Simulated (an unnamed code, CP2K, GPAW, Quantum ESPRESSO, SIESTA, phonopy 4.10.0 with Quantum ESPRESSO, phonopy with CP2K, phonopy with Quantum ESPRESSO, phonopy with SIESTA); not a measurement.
## YAlS3 (Pm-3m): frozen phonons in the unit cell: from forces to phonons, Quantum ESPRESSO LDA (own cell)

phonopy 4.10.0 with Quantum ESPRESSO 7.5; DFT LDA, plane waves, GBRV ultrasoft pseudopotentials.

The structure was built from a prototype and need not be the compound's stable phase.

The structure is cubic, space group Pm-3m (No. 221). The conventional cell has a = 4.540 Å, b = 4.540 Å, c = 4.540 Å, α = 90.00°, β = 90.00°, γ = 90.00°. Nearest to Y lie 12 S at 3.21 Å. Nearest to Al lie 6 S at 2.27 Å. Nearest to S lie 2 Al at 2.27 Å and 4 Y at 3.21 Å. Farther neighbours and most contacts between anions are not listed.

Numbers from this step:

```
highest optical zone-centre mode (no LO-TO term) : 482.4 cm⁻¹
lowest optical zone-centre mode                  : -168.1 cm⁻¹
```

No LO-TO term; unit eigenvectors of the mass-weighted matrix. The modes at Γ (shares of kinetic energy by element, %) (negative means imaginary):

```tsv
mode	frequency (cm⁻¹)	symmetry	Y %	Al %	S %
1	-168.1	T2u	0	0	100
2	-168.1	T2u	0	0	100
3	-168.1	T2u	0	0	100
4	-158.2	T1u	45	0	55
5	-158.2	T1u	45	0	55
6	-158.2	T1u	45	0	55
7	0.0	T1u	42	13	45
8	0.0	T1u	42	13	45
9	0.0	T1u	42	13	45
10	106.1	T1u	13	49	38
11	106.1	T1u	13	49	38
12	106.1	T1u	13	49	38
13	482.4	T1u	0	38	62
14	482.4	T1u	0	38	62
15	482.4	T1u	0	38	62
```

Displacements in mode 3 (-168.1 cm⁻¹), the largest set to 1:
```
Y1   0.00  0.00  0.00
Al2  0.00  0.00  0.00
S3  -0.07  1.00  0.00
S4   0.07  0.00 -0.35
S5   0.00 -1.00  0.35
```

Displacements in mode 12 (106.1 cm⁻¹), the largest set to 1:
```
Y1  -0.04 -0.28 -0.02
Al2  0.13  1.00  0.07
S3  -0.04 -0.35  0.04
S4  -0.04  0.64 -0.02
S5   0.08 -0.35 -0.02
```

The lowest optical mode at Γ is imaginary, 168i cm⁻¹.

**Question.** Which input gives these results?

The system, level and task follow from the heading and the kind of results. Meshes, cutoffs and thresholds can't be read from the results; these are the ones that the run used.

File phonons.py:

```python
import numpy as np
import phonopy

ph = phonopy.load('phonopy_disp.yaml', produce_fc=False, is_nac=False)
f = np.load('forces.npy')
ph.forces = f - f.mean(axis=1, keepdims=True)
ph.produce_force_constants()
ph.symmetrize_force_constants()
ph.run_qpoints([[0, 0, 0]])
print('THz', np.round(ph.qpoints.frequencies[0], 3))
ph.set_irreps([0, 0, 0], degeneracy_tolerance=0.05)
ph.show_irreps()
```

Started as:

```sh
$ python phonons.py
```

The run (Quantum ESPRESSO, forces on displaced supercells, LDA, YAlS3, 5 atoms, k-mesh 8×8×8, supercell 1×1×1) took 2.1 min on 4 threads of Arm Neoverse V1, shared host.

[Host names and launcher messages were left out of these logs when they were recorded.]

[Logs are printed without paths, hosts, clocks, repeated set-up lines and the standing remarks that a program may print on its own settings, such as how far it seeks lower states.]

[Hosts, paths, dates, database ids (printed as entryN), source tags and the programs' standing remarks are cut or masked in the printed files.]
